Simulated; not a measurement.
## One crystal, many levels of theory: BO (GaSe-type monolayer)

Wanted: a ladder of band gaps for BO (GaSe-type monolayer), cheapest first.

Main program and level: unnamed code; density functionals, hybrids and G0W0, plane waves, PAW.

## Step 1: Set-up

The cell holds 4 atoms: 2 B and 2 O. Cell: a = 2.442 Å, b = 2.442 Å, c = 29.000 Å, α = 90.0°, β = 90.0°, γ = 120.0°. Vacuum lies along c.

As a file:

```cif
data_structure
_symmetry_space_group_name_H-M 'P 1'
_symmetry_Int_Tables_number 1
_cell_length_a 2.4422
_cell_length_b 2.4422
_cell_length_c 29.0000
_cell_angle_alpha 90.000
_cell_angle_beta 90.000
_cell_angle_gamma 120.000
_cell_volume 149.80
loop_
_atom_site_label
_atom_site_type_symbol
_atom_site_fract_x
_atom_site_fract_y
_atom_site_fract_z
_atom_site_occupancy
B1 B 0.33333 0.66667 0.53055 1
B2 B 0.33333 0.66667 0.46945 1
O3 O 0.66667 0.33333 0.55040 1
O4 O 0.66667 0.33333 0.44960 1
```

The structure was relaxed with PBE. The runs that relaxed it are not among those shown. The Coulomb interaction is cut off across the vacuum.

## Step 2: PBE on the 9×9×1 mesh

The cheap functional maps the bands first; the places of the edges decide which points the dearer methods must see.

This step: DFT, PBE, plane waves, PAW; PAW set soft_1.

input.yaml reads:

```yaml
crystal:
  lattice:
    - [2.442226206, 0.0, 0.0]
    - [-1.221113103, 2.1150299362, 0.0]
    - [0.0, 0.0, 29.0]
  atoms:
    - { symbol: B, position: [0.3333333333, 0.6666666667, 0.5305535553] }
    - { symbol: B, position: [0.3333333333, 0.6666666667, 0.4694464447] }
    - { symbol: O, position: [0.6666666667, 0.3333333333, 0.5503965249] }
    - { symbol: O, position: [0.6666666667, 0.3333333333, 0.4496034751] }
  periodic: [true, true, false]
kpoints:
  mp_grid: { grid: [9, 9, 1] }
  band_path:
    path:
      - [0, 0, 0]
      - [0.5, 0, 0]
      - [0.3333333333333, 0.3333333333333, 0]
      - [0, 0, 0]
    npoints: 10
hamiltonian:
  xc: pbe
  pseudopotentials: { kind: paw, paw: { folder: soft_1 } }
scf:
  occupations: { method: fermi_dirac, width: 0.02 }
  n_extra_bands: 5
output:
  eigenvalues: true
  forces: true
  stress: true
  write_density: true
  write_potential: true
  elf: true
  volumetric_format: npy
```

Run with:

```bash
dft run input.yaml --threads 4 --pin off --max-ram 17510MiB --backend cpu --events-out ev --progress --plain --runs-dir out
```

Numbers of over 12 decimals in the logs are rounded to 6 here.

What it wrote:

```text
scf.n_extra_bands = 5 over 9 filled bands (N_el = 18.0): the run solves 14 bands
Engine: dft, aarch64-unknown-linux-gnu
Pseudopotentials: kind: paw
Pseudopotential: B, paw, valence charge 3, recommended cutoff 420 eV (normal), soft_1/B.paw
Pseudopotential: O, paw, valence charge 6, recommended cutoff 420 eV (normal), soft_1/O.paw
Functional definition: PBE
  parameter kappa = 0.804
  parameter beta = 0.066725
  exchange = pbe_x(kappa = kappa, mu = beta*pi^2/3)
  correlation = pbe_c(beta = beta)
Crystal: 4 atoms, lattice volume = 149.796 Å³
Basis set: ecut = 420 eV, 2839 PW (Γ), exchange–correlation on 36×36×400 points (8 copies of the dense FFT grid, shifted against one another)
Bands: 14, of which v1, the nominal top of the filled ones, is band 9 counted from 1 (8 counted from 0)
Symmetry: 12 space group operations
Space group: P-6m2 (ITA 187), of the structure as read, at distance tolerance 5.3e-5 Å
k-points: 12 of 81 (time reversal used)
Non-local potential: B, projectors of the file, l = 0: 2, l = 1: 2, l = 2: 1
Non-local potential: O, projectors of the file, l = 0: 2, l = 1: 2, l = 2: 1
PAW form: soft (Blöchl's): semilocal exchange-correlation on the pseudo side does not see the compensation charge
PAW one-centre angular grid: B, 110 points (default); XC on 64 Gauss nodes
PAW one-centre angular grid: O, 110 points (default); XC on 64 Gauss nodes
Initial density: superposition of atomic densities (neutral atoms: chi_scale 0, normalization atom)
Initial wavefunctions: pseudopotential atomic-orbital guess
Functional: x = pbe(κ = 0.804, μ = 0.219515), c = pbe(β = 0.066725)
SCF iter   1: F=—  HF=-1449.938020 eV  |F-HF|=—  |Δ(HF+E_count)|=         —  Δρ=6.28e-2  dr2=4.20e0  ethr=3.10e-3  ⟨swp⟩=11.0  Hψ=1573  notcnv=0
preconditioner: auto → none  [insulator: Δε(μ)=5.422 eV  Ē_g=19.237 eV  σ=0.020 eV  W_gap=1.00  n_scr=16 (ndim 8)  ℏωp=12.9 eV  f_vac=0.774  D(μ)=0.00/eV (n_scr^D=0)  ε∞_Penn≈1.4]
SCF iter   2: F=—  HF=-1448.856135 eV  |F-HF|=—  |Δ(HF+E_count)|=    1.08e0  Δρ=2.81e-2  dr2=7.03e-1  ethr=3.10e-3  ⟨swp⟩=4.3  Hψ=574  notcnv=0  defer=12
SCF iter   3: F=—  HF=-1448.733389 eV  |F-HF|=—  |Δ(HF+E_count)|=   1.23e-1  Δρ=1.15e-2  dr2=1.67e-1  ethr=3.10e-3  ⟨swp⟩=3.3  Hψ=439  notcnv=0  defer=12
SCF iter   4: F=—  HF=-1448.704773 eV  |F-HF|=—  |Δ(HF+E_count)|=   2.86e-2  Δρ=3.92e-3  dr2=1.35e-2  ethr=9.29e-4  ⟨swp⟩=3.5  Hψ=436  notcnv=0  defer=12
SCF iter   5: F=—  HF=-1448.705392 eV  |F-HF|=—  |Δ(HF+E_count)|=   6.19e-4  Δρ=9.34e-4  dr2=4.40e-4  ethr=7.48e-5  ⟨swp⟩=4.0  Hψ=396  notcnv=0  defer=12
SCF iter   6: F=—  HF=-1448.705574 eV  |F-HF|=—  |Δ(HF+E_count)|=   1.82e-4  Δρ=2.06e-4  dr2=4.48e-5  ethr=2.45e-6  ⟨swp⟩=3.0  Hψ=352  notcnv=0  defer=12
SCF iter   7: F=—  HF=-1448.705491 eV  |F-HF|=—  |Δ(HF+E_count)|=   8.31e-5  Δρ=2.16e-5  dr2=3.77e-7  ethr=2.49e-7  ⟨swp⟩=3.3  Hψ=342  notcnv=0  defer=12
SCF iter   8: F=-1448.705491 eV  HF=-1448.705491 eV  |F-HF|=1.88e-9  |Δ(HF+E_count)|=   2.96e-8  Δρ=2.81e-6  dr2=7.10e-9  ethr=5.56e-10  ⟨swp⟩=26.5  Hψ=2205  notcnv=0
SCF 1 converged in 8 iterations: F = -1448.705491 eV  dr2 = 7.10e-9
[...]
NSCF: frozen V_eff on 31 k-points
WARN: The output density's exchange-correlation potential varies sharply where the density is thin. Do not read a vacuum level from v_tot or v_xc, or from such a field of the output density. On a cell that repeats whose density bears no net charge and no dipole along the vacuum's axis use v_es (v_loc + v_h of the components); under efield.dipole_correction with no amplitude use v_es + v_field, which holds any externa [...]
SCF converged after 8 iterations
Free energy (F): -1448.705491 eV
Harris-Foulkes:  -1448.705491 eV  (|F-HF|=1.88e-9)
Internal energy: -1448.705491 eV  (E = F + TS)
E sigma→0 (E₀):  -1448.705491 eV
Fermi energy:    -4.215382 eV
--- Per-component energies (eV) ---
  E_band       = -283.839054
  E_kinetic    = 439.664732
  E_local      = -32944.324183  (includes V_loc(G=0)·N_el)
  E_nonlocal   = 121.114973
  E_hartree    = 16226.230582
  E_xc         = -208.403535
  E_vxc        = -259.519261  (∫ρ·V_xc dr)
  E_paw        = -482.768860  (= ΣΔE_a)
  E_vpaw       = -93.234041  (= ΣTr[D̂ρ^β])
  E_aug_tail   = 0.001592  (compensation charges beyond the density's cutoff)
  E_ewald      = 15399.779208
  E_smearing   = -0.000000  (= −TS)
  E_closure    = -0.000000  (closes the sum)
  Σ components = -1448.705491   (vs F -1448.705491, Δ=0.00e0)
--- Forces (eV/Å), atoms counted from 1 ---
  atom   1  B     -0.00000000     0.00000000    -0.00204803
  atom   2  B     -0.00000000     0.00000000     0.00204803
  atom   3  O      0.00000000    -0.00000000     0.00290919
  atom   4  O      0.00000000    -0.00000000    -0.00290919
  max |Σ_I F_I| component: 5.09e-16 eV/Å
--- 2D stress c σ (N/m, compression-positive) ---
        0.043519       0.000000       0.000000
        0.000000       0.043519       0.000000
        0.000000       0.000000       0.000000
  P = ½ c Tr σ = 0.0435 N/m
--- Band table (eV; the first three rows and the last of 12) ---
  k-point 0: bands = [... 5 lower, -10.1899, -10.0065, -10.0065, -6.9368, -0.5248 (-0.5269°), -0.3581 (-0.3637°), 0.5343, 0.6139, ... 1 higher]
  k-point 1: bands = [... 5 lower, -10.9278, -10.5189, -10.3021, -6.7693, -0.1211 (-0.1231°), -0.0213 (-0.0247°), 0.9509, 0.9596, ... 1 higher]
  k-point 2: bands = [... 5 lower, -11.2570, -11.1847, -10.9754, -6.6631, -0.0061 (-0.0061°), 1.0134 (1.0123°), 1.3501 (1.3434°), 2.1128, ... 1 higher]
  k-point 11: bands = [... 5 lower, -15.4716, -11.1066, -9.8855, -8.1967, -1.6532, 2.9353, 5.0991, 5.8530, ... 1 higher]
  ° read free of the cell's end (the report's vacuum.weakly_bound_levels)
```

It took 2 s on 4 threads of Arm Neoverse V2, shared host; peak memory 0.35 GiB; 7.2 s of CPU time.

Numbers from this step:

| Property | Result |
| --- | --- |
| filled bands | 9 |
| gap | 4.789 eV |
| valence top at | k = (0.111, 0.111, 0.000) |
| conduction bottom at | M |
| least direct gap | 5.934 eV |
| cell height | 29.00 Å |
| thickness between outer atoms | 2.923 Å |
| ionisation potential (top face) | 6.649 eV |
| electron affinity (top face) | 1.860 eV |

The gap is indirect, with the least direct gap 1.14 eV higher.

## Step 3: r2SCAN on the 12×12×1 mesh

r2SCAN sits between gradient functionals and hybrids in what it does to gaps, at little more than semilocal cost.

This step: DFT, r2SCAN, plane waves, PAW; PAW set soft_1.

input.yaml reads:

```yaml
crystal:
  lattice:
    - [2.442226206, 0.0, 0.0]
    - [-1.221113103, 2.1150299362, 0.0]
    - [0.0, 0.0, 29.0]
  atoms:
    - { symbol: B, position: [0.3333333333, 0.6666666667, 0.5305535553] }
    - { symbol: B, position: [0.3333333333, 0.6666666667, 0.4694464447] }
    - { symbol: O, position: [0.6666666667, 0.3333333333, 0.5503965249] }
    - { symbol: O, position: [0.6666666667, 0.3333333333, 0.4496034751] }
  periodic: [true, true, false]
kpoints:
  mp_grid: { grid: [12, 12, 1] }
  band_path:
    path:
      - [0.0, 0.0, 0.0]
      - [0.5, 0.0, 0.0]
      - [0.3333333333, 0.3333333333, 0.0]
      - [0.1111111111, 0.1111111111, 0.0]
      - [0.35, 0.0, 0.0]
    npoints: 1
hamiltonian:
  xc: r2scan
  pseudopotentials: { kind: paw, paw: { folder: soft_1 } }
scf:
  occupations: { method: fixed }
  n_extra_bands: 5
output:
  eigenvalues: true
  forces: true
  stress: true
```

What it wrote:

```text
[...]
Crystal: 4 atoms, lattice volume = 149.796 Å³
Basis set: ecut = 500 eV, 3891 PW (Γ), exchange–correlation on 72×72×864 points (64 copies of the dense FFT grid, shifted against one another)
Bands: 14, of which v1, the nominal top of the filled ones, is band 9 counted from 1 (8 counted from 0)
Symmetry: 12 space group operations
[...]
k-points: 19 of 144 (time reversal used)
[...]
SCF iter   1: F=—  HF=-1452.976642 eV  |F-HF|=—  |Δ(HF+E_count)|=         —  Δρ=6.24e-2  dr2=4.18e0  dr2_τ=6.51e-1  ethr=3.10e-3  ⟨swp⟩=6.8  Hψ=1872  notcnv=0  defer=54
[...]
SCF iter   8: F=-1452.501254 eV  HF=-1452.501254 eV  |F-HF|=9.29e-9  |Δ(HF+E_count)|=   6.39e-8  Δρ=3.25e-6  dr2=2.04e-8  dr2_τ=8.72e-10  ethr=5.56e-10  ⟨swp⟩=19.7  Hψ=2708  notcnv=0
SCF 1 converged in 8 iterations: F = -1452.501254 eV  dr2 = 2.04e-8
[...]
NSCF: frozen V_eff on 5 k-points
SCF converged after 8 iterations
Free energy (F): -1452.501254 eV
[...]
Internal energy: -1452.501254 eV  (E = F + TS)
E sigma→0 (E₀):  -1452.501254 eV
Fermi energy:    -6.952517 eV
[...]
--- Forces (eV/Å), atoms counted from 1 ---
  atom   1  B     -0.00000000    -0.00000000     0.19392803
  atom   2  B     -0.00000000     0.00000000    -0.19392803
  atom   3  O      0.00000000    -0.00000000    -0.30970387
  atom   4  O     -0.00000000    -0.00000000     0.30970387
  max |Σ_I F_I| component: 5.15e-16 eV/Å
--- 2D stress c σ (N/m, compression-positive) ---
       -2.665525      -0.000000       0.000000
       -0.000000      -2.665525      -0.000000
        0.000000       0.000000       0.000000
  P = ½ c Tr σ = -2.6655 N/m
--- Band table (eV; the first three rows and the last of 19) ---
  k-point 0: bands = [... 5 lower, -10.5887, -10.3992, -10.3992, -7.2131, -0.1182 (-0.1357°), -0.0052 (-0.0471°), 0.6995, 0.7988, ... 1 higher]
  k-point 1: bands = [... 5 lower, -10.9701, -10.7835, -10.5740, -7.1054, 0.1143 (0.0969°), 0.2043 (0.1699°), 0.9361, 1.0034, ... 1 higher]
  k-point 2: bands = [... 5 lower, -11.9022, -11.2774, -11.0213, -6.9643, 0.7107 (0.7040°), 0.7938 (0.7789°), 1.3370, 1.6230, ... 1 higher]
  k-point 18: bands = [... 5 lower, -15.9675, -11.6252, -10.3829, -8.6070, -1.3907, 3.3853, 5.8373, 6.4796, ... 1 higher]
  ° read free of the cell's end (the report's vacuum.weakly_bound_levels)
```

The job ended after 3.6 s (4 threads; peak memory 0.59 GiB).

This step gave:

| Property | Result |
| --- | --- |
| gap | 5.330 eV |
| valence top at | k = (0.111, 0.111, 0.000) |
| conduction bottom at | M |
| least direct gap | 6.586 eV |
| cell height | 29.00 Å |
| thickness between outer atoms | 2.923 Å |
| ionisation potential (top face) | 6.942 eV |
| electron affinity (top face) | 1.612 eV |

The gap stands +0.54 eV against PBE.

## Step 4: HSE06 on the 6×6×1 mesh

HSE06 mixes in a quarter of exact exchange at short range. Exchange couples all pairs of k points, which makes a full band path dear, so levels are read on the mesh and at chosen points.

This step: DFT, HSE06, plane waves, PAW; PAW set soft_1.

Edit input.yaml of step 3 so:

```diff
@@ -12,3 +12,3 @@
 kpoints:
-  mp_grid: { grid: [12, 12, 1] }
+  mp_grid: { grid: [6, 6, 1] }
   band_path:
@@ -22,3 +22,3 @@
 hamiltonian:
-  xc: r2scan
+  xc: hse06
   pseudopotentials: { kind: paw, paw: { folder: soft_1 } }
@@ -27,5 +27,8 @@
   n_extra_bands: 5
+  convergence: { dr2_threshold: 1.0e-10 }
 output:
   eigenvalues: true
-  forces: true
-  stress: true
+  write_density: true
+  write_potential: true
+  elf: true
+  volumetric_format: npy
```

What it wrote:

```text
[...]
davidson cushion auto → on  (no smearing: the cushion is to keep the highest requested band from converging to the state above it; pin scf.eigensolver.cushion to override)
Crystal: 4 atoms, lattice volume = 149.796 Å³
Basis set: ecut = 420 eV, 2839 PW (Γ)
Bands: 14, of which v1, the nominal top of the filled ones, is band 9 counted from 1 (8 counted from 0)
Symmetry: 12 space group operations
[...]
k-points: 7 of 36 (time reversal used)
[...]
k-point 0: bands = [... 5 lower, -11.4051, -11.2117, -11.2117, -7.9756, -0.3359, -0.2164, 0.5937, 0.6632, ... 1 higher]
  k-point 1: bands = [... 5 lower, -12.9390, -12.1235, -11.8639, -7.7183, 0.5527, 0.5700, 1.4118, 1.5162, ... 1 higher]
  k-point 2: bands = [... 5 lower, -13.3166, -12.9675, -12.1481, -8.1742, -0.5826, 2.5357, 3.3724, 3.5310, ... 1 higher]
  k-point 6: bands = [... 5 lower, -17.0646, -12.6755, -11.3850, -9.2715, -1.2050, 3.8262, 6.1263, 6.6965, ... 1 higher]
  the weakly bound empty levels are not read free of the cell's end (exact_exchange)
[key lines of the parts left out:]
Free energy (F): -1448.705096 eV
Fermi energy:    -7.718333 eV
```

It took 18 s on 4 threads; peak memory 1.2 GiB; 63 s of CPU time.

This step gave:

```yaml
gap: 6.293 eV
valence_top_at: k = (0.111, 0.111, 0.000)
conduction_bottom_at: M
least_direct_gap: 7.568 eV
ionisation_potential_top_face: 7.694 eV
electron_affinity_top_face: 1.400 eV
```

The gap stands +1.50 eV against PBE.

## Step 5: PBE0 on the 6×6×1 mesh

PBE0 differs from HSE06 by long-range exchange, so the pair shows what that tail is worth.

This step: DFT, PBE0, plane waves, PAW; PAW set soft_1.

Edit input.yaml of step 4 so:

```diff
@@ -22,3 +22,3 @@
 hamiltonian:
-  xc: hse06
+  xc: pbe0
   pseudopotentials: { kind: paw, paw: { folder: soft_1 } }
@@ -27,3 +27,2 @@
   n_extra_bands: 5
-  convergence: { dr2_threshold: 1.0e-10 }
 output:
```

What it wrote:

```text
[...]
Crystal: 4 atoms, lattice volume = 149.796 Å³
Basis set: ecut = 420 eV, 2839 PW (Γ)
Bands: 14, of which v1, the nominal top of the filled ones, is band 9 counted from 1 (8 counted from 0)
Symmetry: 12 space group operations
[...]
k-points: 7 of 36 (time reversal used)
[...]
k-point 0: bands = [... 5 lower, -11.8072, -11.6137, -11.6137, -8.3895, -0.1412, -0.0504, 0.6866, 0.7639, ... 1 higher]
  k-point 1: bands = [... 5 lower, -13.3564, -12.5279, -12.2679, -8.1279, 0.7686, 0.7716, 1.5451, 1.6069, ... 1 higher]
  k-point 2: bands = [... 5 lower, -13.7236, -13.3739, -12.5623, -8.5817, -0.2061, 2.8996, 3.5767, 3.7390, ... 1 higher]
  k-point 6: bands = [... 5 lower, -17.4851, -13.0901, -11.7941, -9.6801, -0.8353, 4.2171, 6.5217, 7.0830, ... 1 higher]
  the weakly bound empty levels are not read free of the cell's end (exact_exchange)
[key lines of the parts left out:]
Free energy (F): -1448.967616 eV
Fermi energy:    -8.127893 eV
```

Run time: 18 s. Hardware: 4 threads; peak memory 1.2 GiB.

This step gave:

```
gap                             : 7.077 eV
valence top at                  : k = (0.111, 0.111, 0.000)
conduction bottom at            : M
least direct gap                : 8.248 eV
ionisation potential (top face) : 8.102 eV
electron affinity (top face)    : 1.025 eV
```

The gap stands +2.29 eV against PBE.

(Continued in part 2 of 2.)

[Paths, hosts, dates, memory and timing lines, banners, echoed tables and standing remarks are left out of the program output.]

[Logs are printed without paths, hosts, clocks, repeated set-up lines and the standing remarks that a program may print on its own settings, such as how far it seeks lower states.]

[Runs of the session that timed out or met a known fault of the program may be left out.]

[Cells called generated may have been cut or substituted from an entry of the Crystallography Open Database or the Materials Project.]

[Hosts, paths, dates, database ids (printed as entryN), source tags and the programs' standing remarks are cut or masked in the printed files.]
